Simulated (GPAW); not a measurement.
# Ti (Titanium, P6_3/mmc): the Ti K absorption edge, part 2 of 3

Aim: the near-edge shape at the Ti K edge of Ti (Titanium, P6_3/mmc), and what the core hole does to it.

GPAW 26.7.0; X-ray absorption from dipole matrix elements to empty bands, plane-wave PAW LDA.

So far. Step 2 (Ground state of the crystal): The mesh shows no gap, so the system is treated as a metal and the core electron is put at the Fermi level (neutral cell). Step 3 (Spectrum without a core hole, Ti atom 1): Main maxima below 30 eV (height): 0.7 eV (1.48), 5.2 eV (0.82), 10.5 eV (1.46) and 14.1 eV (1.51). A K edge sees empty p states, which here mix into the lowest empty bands, so that weight starts at the zero.

## 5. Spectrum with XCH, Ti atom 1

The holes are 6.9 Å apart. In GPAW the data set carries the hole's charge, so charge=0 means a charged cell and charge=-1 a neutral one. The excited electron is kept in the cell, where it fills the lowest empty states and screens the hole. After the field has converged, empty bands are computed with the density fixed and the dipole matrix elements are summed.

Input file xas.py:

```python
import numpy as np
from ase import Atoms
from ase.parallel import parprint, paropen
from gpaw import GPAW, PW, FermiDirac, Mixer, MixerDif, setup_paths
from gpaw.test import gen
setup_paths.insert(0, '.')
gen('Ti', name='fch1s', xcname='LDA', corehole=(1, 0, 1), write_xml=True)
from gpaw.mpi import world
world.barrier()

atoms = Atoms('Ti16',
    cell=[[0, -5.10954988, -4.68],
     [0, 5.10954988, -4.68],
     [5.9, 0, 4.68]],
    scaled_positions=[[0.66666667, 0.83333333, 0.25],
     [0.16666667, 0.33333333, 0.25],
     [0.91666667, 0.08333333, 0.75],
     [0.54166667, 0.20833333, 0.5],
     [0.29166667, 0.95833333, 0],
     [0.41666667, 0.58333333, 0.75],
     [0.04166667, 0.70833333, 0.5],
     [0.79166667, 0.45833333, 0],
     [0.70833333, 0.04166667, 0],
     [0.20833333, 0.54166667, 0],
     [0.95833333, 0.29166667, 0.5],
     [0.58333333, 0.41666667, 0.25],
     [0.33333333, 0.16666667, 0.75],
     [0.45833333, 0.79166667, 0.5],
     [0.08333333, 0.91666667, 0.25],
     [0.83333333, 0.66666667, 0.75]],
    pbc=True)
atoms.calc = calc = GPAW(legacy_gpaw=True, mode=PW(430), xc='LDA', setups={0: 'fch1s'},
    kpts={'size': (3, 3, 3), 'gamma': True}, occupations=FermiDirac(0.1),
    charge=-1, mixer=Mixer(0.1, 5, 50), maxiter=150,
    convergence={'density': 0.0001}, txt='scf.txt')
energy = atoms.get_potential_energy() + calc.get_reference_energy()
ef = calc.get_fermi_level()
out = dict(energy=energy, fermi=ef, forces=atoms.get_forces().tolist())
parprint(f'all-electron energy {energy:.4f} eV, Fermi level {ef:.4f} eV')
ev = np.array([[calc.get_eigenvalues(k, s) for k in range(len(calc.get_ibz_k_points()))] for s in range(calc.get_number_of_spins())])
out['homo'], out['lumo'], out['counts'] = ev[ev < ef].max(), ev[ev > ef].min(), sorted(set((ev < ef).sum((0, 2)).tolist()))
out['filled'] = (ev[:, 0] < ef).sum(1).tolist()

from ase.units import Ha
from gpaw.xas import dipole_matrix_elements
nb = int(calc.get_number_of_electrons() / 2) + 250
top, nb = nb, nb + 8 + nb // 12
nscf = calc.fixed_density(kpts={'size': (3, 3, 3), 'gamma': True}, nbands=nb,
    convergence={'bands': top, 'eigenstates': 1e-5}, maxiter=60, txt='nscf.txt')
cell = atoms.cell.array
ops = [cell.T @ U.T @ np.linalg.inv(cell.T) for U in nscf.wfs.kd.symmetry.op_scc]
E = np.arange(-6, 34, 0.1)
fwhm = np.interp(E, [4, 25], [0.94, 3.5])
Y, X, zero, highest = 0, 0, 1e9, 1e9
for spin in range(nscf.get_number_of_spins()):
    wfs = nscf.wfs
    A = dipole_matrix_elements(wfs.setups[0])
    eps = np.zeros((wfs.kd.nibzkpts, nb))
    d = np.zeros((3, A.shape[1], wfs.kd.nibzkpts, nb), complex)
    for kpt in wfs.kpt_u:
        if kpt.s == spin and 0 in kpt.P_ani:
            eps[kpt.k] = kpt.eps_n * Ha
            d[:, :, kpt.k] = (kpt.weight * wfs.nspins / 2) ** 0.5 * np.inner(A, kpt.P_ani[0])
    world.sum(eps)
    world.sum(d)
    T = np.einsum('amkn,bmkn->abkn', d, d.conj()).real
    T = sum(np.einsum('ai,ijkn,bj->abkn', R, T, R) for R in ops) / len(ops)
    empty = eps > ef
    zero, highest = min(zero, eps[empty].min()), min(highest, eps[:, top - 1].min())
    lines = [(eps, T, empty)] if spin == 0 else lines + [(eps, T, empty)]
for eps, T, empty in lines:
    f = np.einsum('aakn->akn', T).reshape(3, -1)
    x = eps.ravel() - zero
    w = np.interp(x, E, fwhm) / 2.35482
    g = np.exp(-0.5 * ((E[:, None] - x) / w) ** 2) / (w * (2 * np.pi) ** 0.5)
    Y = Y + (f * empty.ravel()) @ g.T
    X = X + (f * ~empty.ravel()) @ g.T
out.update(E=E.round(2).tolist(), xas=Y.tolist(), xes=X.tolist(), zero=zero, valid=highest - zero, nk=len(eps), nb=nb)
for i in range(0, len(E), 10):
    parprint(f'{E[i]:7.2f}', *(f'{v:10.3e}' for v in Y[:, i]))
import json
with paropen('out.json', 'w') as f:
    json.dump(out, f)
```

Command:

```bash
> OMP_NUM_THREADS=1 mpirun -n 4 gpaw python xas.py
```

Numbers of over 12 decimals in the logs are rounded to 6 here.

What it wrote:

```text
Input parameters:
  charge: -1
  convergence: {density: 0.0001}
  kpts: {gamma: True,
         size: (3, 3, 3)}
  maxiter: 150
  mixer: {backend: pulay,
          beta: 0.1,
          method: separate,
          nmaxold: 5,
          weight: 50}
  mode: {ecut: 430.0,
         name: pw}
  occupations: {fixmagmom: False,
                name: fermi-dirac,
                width: 0.1}
  setups: {0: fch1s}

Initialize ...

[... PAW data sets ...]

Reference energy: -365800.845607  # eV

Spin-paired calculation

[... convergence settings ...]
Symmetries present (total): 1
  [... symmetry matrices ...]

27 k-points: 3 x 3 x 3 Monkhorst-Pack grid
14 k-points in the irreducible part of the Brillouin zone
       k-points in crystal coordinates                weights
   0:     0.00000000    0.00000000    0.00000000          1/27
   1:     0.00000000    0.00000000    0.33333333          2/27
   2:     0.00000000    0.33333333   -0.33333333          2/27
   3:     0.00000000    0.33333333    0.00000000          2/27
   4:     0.00000000    0.33333333    0.33333333          2/27
   5:     0.33333333   -0.33333333   -0.33333333          2/27
   6:     0.33333333   -0.33333333    0.00000000          2/27
   7:     0.33333333   -0.33333333    0.33333333          2/27
   8:     0.33333333    0.00000000   -0.33333333          2/27
   9:     0.33333333    0.00000000    0.00000000          2/27
          ...
  13:     0.33333333    0.33333333    0.33333333          2/27

Wave functions: Plane wave expansion
  Cutoff energy: 430.000 eV
  Number of coefficients (min, max): 5692, 5730
  Pulay-stress correction: 0.000000 eV/Ang^3 (de/decut=0.000000)
  Using FFTW library
  Wavefunction extrapolation:
    Improved wavefunction reuse through dual PAW basis

Occupation numbers: Fermi-Dirac:
  width: 0.1000  # eV

Eigensolver
   Davidson(niter=2)

Densities:
  Coarse grid: 35*35*40 grid
  Fine grid: 70*70*80 grid
  Total Charge: 0.000000

Density mixing:
  Method: separate
  Backend: pulay
  Linear mixing parameter: 0.1
  old densities: 5
  Width of damping distribution: 1.1
  Damping of long wavelength oscillations: 50

[... Hamiltonian set-up ...]
Number of atoms: 16
Number of atomic orbitals: 208
Number of bands in calculation: 120
Number of valence electrons: 193
Bands to converge: occupied

... initialized

Initializing position-dependent things.

Density initialized from atomic densities
Creating initial wave functions:
  120 bands from LCAO basis set

                    Ti

              Ti      Ti
                Ti
           Ti   TiTi
                  Ti
            TTi     Ti

        Ti    TTi

         Ti

Atomic positions and initial magnetic moments

Positions:
   0 Ti     1.475000    0.851592   -5.850000    ( 0.0000,  0.0000,  0.0000)
   1 Ti     1.475000    0.851592   -1.170000    ( 0.0000,  0.0000,  0.0000)
   2 Ti     4.425000   -4.257958   -1.170000    ( 0.0000,  0.0000,  0.0000)
   3 Ti     2.950000   -1.703183   -1.170000    ( 0.0000,  0.0000,  0.0000)
   4 Ti     0.000000    3.406367   -5.850000    ( 0.0000,  0.0000,  0.0000)
   5 Ti     4.425000    0.851592   -1.170000    ( 0.0000,  0.0000,  0.0000)
   6 Ti     2.950000    3.406367   -1.170000    ( 0.0000,  0.0000,  0.0000)
[...]
13 Ti     2.950000    1.703183   -3.510000    ( 0.0000,  0.0000,  0.0000)
  14 Ti     1.475000    4.257958   -3.510000    ( 0.0000,  0.0000,  0.0000)
  15 Ti     4.425000   -0.851592   -3.510000    ( 0.0000,  0.0000,  0.0000)

Unit cell:
           periodic     x           y           z      points  spacing
  1. axis:    yes    0.000000   -5.109550   -4.680000    35     0.1702
  2. axis:    yes    0.000000    5.109550   -4.680000    35     0.1702
  3. axis:    yes    5.900000    0.000000    4.680000    40     0.1475

  Lengths:   6.928918   6.928918   7.530764
  Angles:  114.818597 114.818597  95.024872

Effective grid spacing dv^(1/3) = 0.1792

iter:   1  -172.371158
iter:   2  -141.066172   -0.15  -1.19
iter:   3  -133.823982   -1.09  -1.31
iter:   4  -132.269048   -1.40  -1.42
iter:   5  -131.354546   -0.83  -1.47
iter:   6  -130.869413   -1.08  -1.72
iter:   7  -130.727262   -2.10  -1.84
iter:   8  -131.006745   -1.75  -1.87
iter:   9  -130.952096   -1.81  -1.81
iter:  10  -130.804084   -2.21  -2.20
iter:  11  -130.779974   -2.57  -2.30
iter:  12  -130.770407c  -3.33  -2.53
iter:  13  -130.769280c  -3.24  -2.70
iter:  14  -130.767589c  -3.39  -2.98
iter:  15  -130.765875c  -3.82  -3.14
iter:  16  -130.766380c  -4.37  -3.15
iter:  17  -130.766790c  -4.54  -3.38
iter:  18  -130.766690c  -4.84  -3.59
iter:  19  -130.766312c  -4.88  -3.68
iter:  20  -130.766687c  -5.17  -3.84
iter:  21  -130.766532c  -5.35  -3.87
iter:  22  -130.766491c  -5.58  -4.43c
iter:  23  -130.766490c  -5.81  -4.59c
iter:  24  -130.766502c  -5.88  -4.66c
iter:  25  -130.766506c  -6.12  -4.75c
iter:  26  -130.766499c  -6.36  -4.85c
iter:  27  -130.766491c  -6.48  -4.89c
iter:  28  -130.766494c  -6.66  -5.19c
iter:  29  -130.766493c  -6.85  -5.24c
iter:  30  -130.766493c  -7.00  -5.45c
iter:  31  -130.766493c  -7.14  -5.61c
iter:  32  -130.766491c  -7.26  -5.67c
iter:  33  -130.766490c  -7.35  -5.83c
iter:  34  -130.766490c  -7.50c -6.05c

Converged after 34 iterations.

Dipole moment: (0.192055, -0.189429, 0.370383) |e|*Ang

Energy contributions relative to reference atoms: (reference = -365800.845607)

Kinetic:        +71.977640
Potential:      -74.323594
External:        +0.000000
XC:            -127.662557
Entropy (-ST):   -0.738806
Local:           -0.388577
SIC:             +0.000000
--------------------------
Free energy:   -131.135893
Extrapolated:  -130.766490

Showing only first 2 kpts
 Kpt  Band  Eigenvalues  Occupancy
  0    94      8.04404    0.68071
  0    95      8.05662    0.62540
  0    96      8.10246    0.44682
  0    97      8.14462    0.31753

  1    94      7.91803    1.29060
  1    95      8.04624    0.67089
  1    96      8.11810    0.39491
[...]
Fermi level: 7.97787

No gap
No difference between direct/indirect transitions

Forces in eV/Ang:
  0 Ti   -0.00000   -0.00611    0.00000
  1 Ti    0.00000    0.00633   -0.00000
  2 Ti   -0.14964   -0.03379    0.00000
  3 Ti   -0.10194   -0.10291    0.00000
  4 Ti    0.10194   -0.10291    0.00000
  5 Ti    0.14964   -0.03379    0.00000
  6 Ti   -0.01114    0.16387   -0.00000
[...]
13 Ti   -0.13919   -0.08301   -0.10862
 14 Ti    0.00000    0.19166    0.13225
 15 Ti   -0.00000   -0.05291    0.00000
Scalar-relativistic atomic LDA calculation for Ti (Titanium, Z=22)
Core hole in 1s state (1s occupation: 1.0)
600 radial gridpoints.
|------------------------------------------------|
|------------------------------------------------|
[... the atom generator's iteration count ...]

Energy contributions:
-------------------------
Kinetic:     +672.671614
XC:           -34.028348
Potential:  -1307.172598
-------------------------
Total:       -668.529332

state      eigenvalue         ekin         rmax
-----------------------------------------------
1s^1.0 :  -187.828620   240.500426        0.045
2s^2.0 :   -22.002726    43.832967        0.262
2p^6.0 :   -18.989232    43.629197        0.209
3s^2.0 :    -2.983269     9.467322        0.829
3p^6.0 :    -2.108060     8.391345        0.840
3d^2.0 :    -0.666650     5.344221        0.850
4s^2.0 :    -0.460559     1.379460        2.509
4p^0.0 :    -0.300118     0.992184        2.957
-----------------------------------------------
(units: Bohr and Hartree)

Generating PAW setup
Kinetic energy of the core from tauc = 593.006444694578
Cutoffs:
rc(s)=2.400
rc(p)=2.000
rc(d)=2.000
rc(vbar)=1.800
rc(comp)=2.300
rc(nct)=2.400

Kinetic energy of the core states: 589.941539
Charge: 1.0
Core electrons: 9.0
Valence electrons: 12.0
Pseudo-core charge: 0.000000
Shape function alpha=1.890
Pseudo-electron charge 5.350237
state    eigenvalue         norm
--------------------------------
3s(2) :    -2.983269     0.223229
4s(2) :    -0.460559     1.020774
3p(6) :    -2.108060     0.336604
4p(0) :    -0.300118     0.967107
3d(2) :    -0.666650     0.421304
*d    :     0.333350
--------------------------------

Diagonalizing with gridspacing h=0.050

state   all-electron     PAW
-------------------------------
3s:      -2.983269    -2.983558
3p:      -2.108060    -2.108705
3d:      -0.666650    -0.667242
*f:                   -0.026873
-------------------------------
all-electron energy -365931.6121 eV, Fermi level 7.9779 eV
[...]
31.00  5.054e-07  5.166e-07  4.542e-07
  32.00  5.439e-07  5.594e-07  4.506e-07
  33.00  5.728e-07  5.700e-07  4.535e-07
```

Run time: 11 min. Hardware: 4 MPI ranks of Arm Neoverse V1, shared host; peak memory 0.72 GiB.

The Ti K spectrum, Ti atom 1, excited-electron core hole (neutral cell) (energy from the lowest empty level; intensity scaled to a mean of 1 over the first 20 eV; polarised curves are means over the symmetry-equivalent atoms):

| E (eV) | isotropic | ε ⊥ c | ε ∥ c |
| --- | --- | --- | --- |
| -2.0 | 0.00 | 0.00 | 0.00 |
| -1.5 | 0.00 | 0.00 | 0.00 |
| -1.0 | 0.01 | 0.00 | 0.01 |
| -0.5 | 0.11 | 0.10 | 0.13 |
| 0.0 | 0.62 | 0.55 | 0.76 |
| 0.5 | 1.28 | 1.11 | 1.62 |
| 1.0 | 1.30 | 1.18 | 1.54 |
| 1.5 | 0.67 | 0.69 | 0.63 |
| 2.0 | 0.26 | 0.29 | 0.18 |
| 2.5 | 0.18 | 0.21 | 0.13 |
| 3.0 | 0.26 | 0.26 | 0.24 |
| 3.5 | 0.39 | 0.38 | 0.40 |
| 4.0 | 0.46 | 0.45 | 0.49 |
| 4.5 | 0.58 | 0.56 | 0.62 |
| 5.0 | 0.76 | 0.74 | 0.80 |
| 5.5 | 0.80 | 0.81 | 0.80 |
| 6.0 | 0.66 | 0.69 | 0.59 |
| 6.5 | 0.48 | 0.51 | 0.43 |
| 7.0 | 0.40 | 0.41 | 0.40 |
| 7.5 | 0.46 | 0.47 | 0.46 |
| 8.0 | 0.66 | 0.67 | 0.65 |
| 8.5 | 0.93 | 0.90 | 0.98 |
| 9.0 | 1.19 | 1.12 | 1.33 |
| 9.5 | 1.33 | 1.27 | 1.46 |
| 10.0 | 1.33 | 1.33 | 1.32 |
| 10.5 | 1.31 | 1.40 | 1.13 |
| 11.0 | 1.35 | 1.49 | 1.06 |
| 11.5 | 1.36 | 1.52 | 1.05 |
| 12.0 | 1.33 | 1.48 | 1.04 |
| 12.5 | 1.33 | 1.46 | 1.08 |
| 13.0 | 1.38 | 1.47 | 1.19 |
| 13.5 | 1.43 | 1.46 | 1.37 |
| 14.0 | 1.46 | 1.42 | 1.55 |
| 14.5 | 1.46 | 1.34 | 1.69 |
| 15.0 | 1.43 | 1.26 | 1.77 |
| 15.5 | 1.39 | 1.21 | 1.75 |
| 16.0 | 1.35 | 1.19 | 1.66 |
| 16.5 | 1.30 | 1.19 | 1.52 |
| 17.0 | 1.26 | 1.22 | 1.35 |
| 17.5 | 1.22 | 1.24 | 1.18 |
| 18.0 | 1.17 | 1.24 | 1.03 |
| 18.5 | 1.12 | 1.21 | 0.93 |
| 19.0 | 1.06 | 1.15 | 0.88 |
| 19.5 | 1.00 | 1.07 | 0.87 |
| 20.0 | 0.95 | 0.98 | 0.89 |
| 20.5 | 0.92 | 0.91 | 0.93 |
| 21.0 | 0.90 | 0.87 | 0.96 |
| 21.5 | 0.89 | 0.85 | 0.97 |
| 22.0 | 0.89 | 0.85 | 0.96 |
| 22.5 | 0.88 | 0.86 | 0.94 |
| 23.0 | 0.89 | 0.87 | 0.91 |
| 23.5 | 0.89 | 0.89 | 0.88 |
| 24.0 | 0.89 | 0.90 | 0.86 |
| 24.5 | 0.89 | 0.91 | 0.85 |
| 25.0 | 0.88 | 0.90 | 0.84 |
| 25.5 | 0.87 | 0.89 | 0.83 |
| 26.0 | 0.85 | 0.86 | 0.83 |
| 26.5 | 0.83 | 0.83 | 0.83 |
| 27.0 | 0.81 | 0.80 | 0.83 |
| 27.5 | 0.80 | 0.78 | 0.85 |
| 28.0 | 0.81 | 0.78 | 0.87 |
| 28.5 | 0.83 | 0.80 | 0.89 |
| 29.0 | 0.87 | 0.84 | 0.92 |
| 29.5 | 0.91 | 0.90 | 0.94 |
| 30.0 | 0.96 | 0.96 | 0.95 |
| 30.5 | 1.00 | 1.02 | 0.96 |
| 31.0 | 1.04 | 1.08 | 0.96 |
| 31.5 | 1.07 | 1.13 | 0.96 |
| 32.0 | 1.10 | 1.17 | 0.96 |

Main maxima below 30 eV (height): 0.8 eV (1.40), 5.4 eV (0.81), 9.7 eV (1.34), 11.4 eV (1.36) and 14.2 eV (1.46). 

The total-energy difference is 4969.60 eV. One term is added: -22.68 eV, since the hole is spin-paired here and a spin-polarised one costs that much less in the free atom (computed apart). The photon energy is then 4946.92 eV. The tabulated edge of the element is 4966 eV. The functional leaves an error in such absolute values: in the free atom LDA prices this hole 13.2 eV below PBE (computed apart), and PBE is itself good to a few eV.

## 6. Spectrum with FCH, Ti atom 1

The holes are 6.9 Å apart. In GPAW the data set carries the hole's charge, so charge=0 means a charged cell and charge=-1 a neutral one. The excited electron is left out and a uniform background balances the charge. After the field has converged, empty bands are computed with the density fixed and the dipole matrix elements are summed.

Changed against the first core-hole run: core hole to FCH.

Changes to xas.py since step 5:

```diff
@@ -33,3 +33,3 @@
     kpts={'size': (3, 3, 3), 'gamma': True}, occupations=FermiDirac(0.1),
-    charge=-1, mixer=Mixer(0.1, 5, 50), maxiter=150,
+    charge=0, mixer=Mixer(0.1, 5, 50), maxiter=150,
     convergence={'density': 0.0001}, txt='scf.txt')
```

What it wrote:

```text
Input parameters:
  convergence: {density: 0.0001}
  kpts: {gamma: True,
         size: (3, 3, 3)}
  maxiter: 150
  mixer: {backend: pulay,
          beta: 0.1,
          method: separate,
          nmaxold: 5,
          weight: 50}
  mode: {ecut: 430.0,
         name: pw}
  occupations: {fixmagmom: False,
                name: fermi-dirac,
                width: 0.1}
  setups: {0: fch1s}

Initialize ...

[...]
*d    :     0.333350
--------------------------------

Diagonalizing with gridspacing h=0.050

state   all-electron     PAW
-------------------------------
3s:      -2.983269    -2.983558
3p:      -2.108060    -2.108705
3d:      -0.666650    -0.667242
*f:                   -0.026873
-------------------------------
all-electron energy -365939.5838 eV, Fermi level 7.9311 eV
[...]
32.00  5.406e-07  5.568e-07  4.508e-07
  33.00  5.702e-07  5.694e-07  4.525e-07
[key lines of the parts left out:]
Converged after 36 iterations.
Dipole moment: (0.194012, -0.190148, 0.372921) |e|*Ang
Free energy:   -139.090408
Fermi level: 7.93113
```

The job ended after 11 min (4 MPI ranks; peak memory 0.71 GiB; 43 min of CPU time).

| E (eV) | first run | this run |
| --- | --- | --- |
| -2.0 | 0.00 | 0.00 |
| -1.0 | 0.01 | 0.01 |
| 0.0 | 0.62 | 0.58 |
| 1.0 | 1.30 | 1.34 |
| 2.0 | 0.26 | 0.28 |
| 3.0 | 0.26 | 0.25 |
| 4.0 | 0.46 | 0.46 |
| 5.0 | 0.76 | 0.75 |
| 6.0 | 0.66 | 0.68 |
| 7.0 | 0.40 | 0.41 |
| 8.0 | 0.66 | 0.64 |
| 9.0 | 1.19 | 1.17 |
| 10.0 | 1.33 | 1.33 |
| 11.0 | 1.35 | 1.34 |
| 12.0 | 1.33 | 1.34 |
| 13.0 | 1.38 | 1.37 |
| 14.0 | 1.46 | 1.45 |
| 15.0 | 1.43 | 1.43 |
| 16.0 | 1.35 | 1.35 |
| 17.0 | 1.26 | 1.27 |
| 18.0 | 1.17 | 1.18 |
| 19.0 | 1.06 | 1.07 |
| 20.0 | 0.95 | 0.96 |
| 21.0 | 0.90 | 0.90 |
| 22.0 | 0.89 | 0.89 |
| 23.0 | 0.89 | 0.88 |
| 24.0 | 0.89 | 0.89 |
| 25.0 | 0.88 | 0.88 |
| 26.0 | 0.85 | 0.85 |
| 27.0 | 0.81 | 0.81 |
| 28.0 | 0.81 | 0.81 |
| 29.0 | 0.87 | 0.86 |
| 30.0 | 0.96 | 0.95 |
| 31.0 | 1.04 | 1.04 |
| 32.0 | 1.10 | 1.09 |

Against the first run the r.m.s. difference is 2 %. The highest intensity below 24 eV goes from 14.2 eV (1.46) to 14.3 eV (1.46).

The photon energy of the zero moves by -0.03 eV.

## 7. Supercell without a hole, the energy reference

The cell and mesh change for the next run, so it gets a reference energy of its own.

Input file scf.py:

```python
import numpy as np
from ase import Atoms
from ase.parallel import parprint, paropen
from gpaw import GPAW, PW, FermiDirac, Mixer, MixerDif, setup_paths
from gpaw.test import gen
setup_paths.insert(0, '.')
gen('Ti', name='nch1s', xcname='LDA', corehole=(1, 0, 0), write_xml=True)
from gpaw.mpi import world
world.barrier()

atoms = Atoms('Ti4',
    cell=[[2.95, 0, 0],
     [-1.475, 2.55477494, 0],
     [0, 0, 9.36]],
    scaled_positions=[[0.66666667, 0.33333333, 0.375],
     [0.66666667, 0.33333333, 0.875],
     [0.33333333, 0.66666667, 0.125],
     [0.33333333, 0.66666667, 0.625]],
    pbc=True)
atoms.calc = calc = GPAW(legacy_gpaw=True, mode=PW(430), xc='LDA', setups={0: 'nch1s'},
    kpts={'size': (7, 7, 2), 'gamma': True}, occupations=FermiDirac(0.1),
    charge=0, mixer=Mixer(0.1, 5, 50), maxiter=150,
    convergence={'density': 0.0001}, txt='scf.txt')
energy = atoms.get_potential_energy() + calc.get_reference_energy()
ef = calc.get_fermi_level()
out = dict(energy=energy, fermi=ef, forces=atoms.get_forces().tolist())
parprint(f'all-electron energy {energy:.4f} eV, Fermi level {ef:.4f} eV')
ev = np.array([[calc.get_eigenvalues(k, s) for k in range(len(calc.get_ibz_k_points()))] for s in range(calc.get_number_of_spins())])
out['homo'], out['lumo'], out['counts'] = ev[ev < ef].max(), ev[ev > ef].min(), sorted(set((ev < ef).sum((0, 2)).tolist()))
out['filled'] = (ev[:, 0] < ef).sum(1).tolist()
import json
with paropen('out.json', 'w') as f:
    json.dump(out, f)
```

Command:

```bash
> OMP_NUM_THREADS=1 mpirun -n 4 gpaw python scf.py
```

What it wrote:

```text
Input parameters:
  convergence: {density: 0.0001}
  kpts: {gamma: True,
         size: (7, 7, 2)}
  maxiter: 150
  mixer: {backend: pulay,
          beta: 0.1,
          method: separate,
          nmaxold: 5,
          weight: 50}
  mode: {ecut: 430.0,
         name: pw}
  occupations: {fixmagmom: False,
                name: fermi-dirac,
                width: 0.1}
  setups: {0: nch1s}

Initialize ...

[...]
4s(2) :    -0.168799     0.990650
3p(6) :    -1.425558     0.436626
4p(0) :    -0.056429     0.981035
3d(2) :    -0.164024     0.588737
*d    :     0.835976
--------------------------------

Diagonalizing with gridspacing h=0.050

state   all-electron     PAW
-------------------------------
3s:      -2.287902    -2.288205
3p:      -1.425558    -1.426242
3d:      -0.164024    -0.164519
*f:                    0.065395
-------------------------------
all-electron energy -92725.3198 eV, Fermi level 8.0593 eV
[key lines of the parts left out:]
Converged after 23 iterations.
Dipole moment: (0.000001, -0.000001, 0.000004) |e|*Ang
Free energy:    -29.602390
Fermi level: 8.05933
```

Run time: 9.3 s. Hardware: 4 MPI ranks; peak memory 0.19 GiB; 37 s of CPU time.

(Part 2 of 3 ends here.)

[Banner, clock and machine lines of the logs are left out without a mark of their own.]

[Logs are printed without paths, hosts, clocks, repeated set-up lines and the standing remarks that a program may print on its own settings, such as how far it seeks lower states.]

[Hosts, paths, dates, database ids (printed as entryN), source tags and the programs' standing remarks are cut or masked in the printed files.]

[Lists of maxima count a maximum above −3 eV only where it reaches 4 % of the highest in the window and stands out from its surroundings by 2 % of it (1.5 % where it reaches 55 %); shoulders and weaker maxima are passed over, and of the rest the first, up to two pre-edge ones and the few strongest are named.]
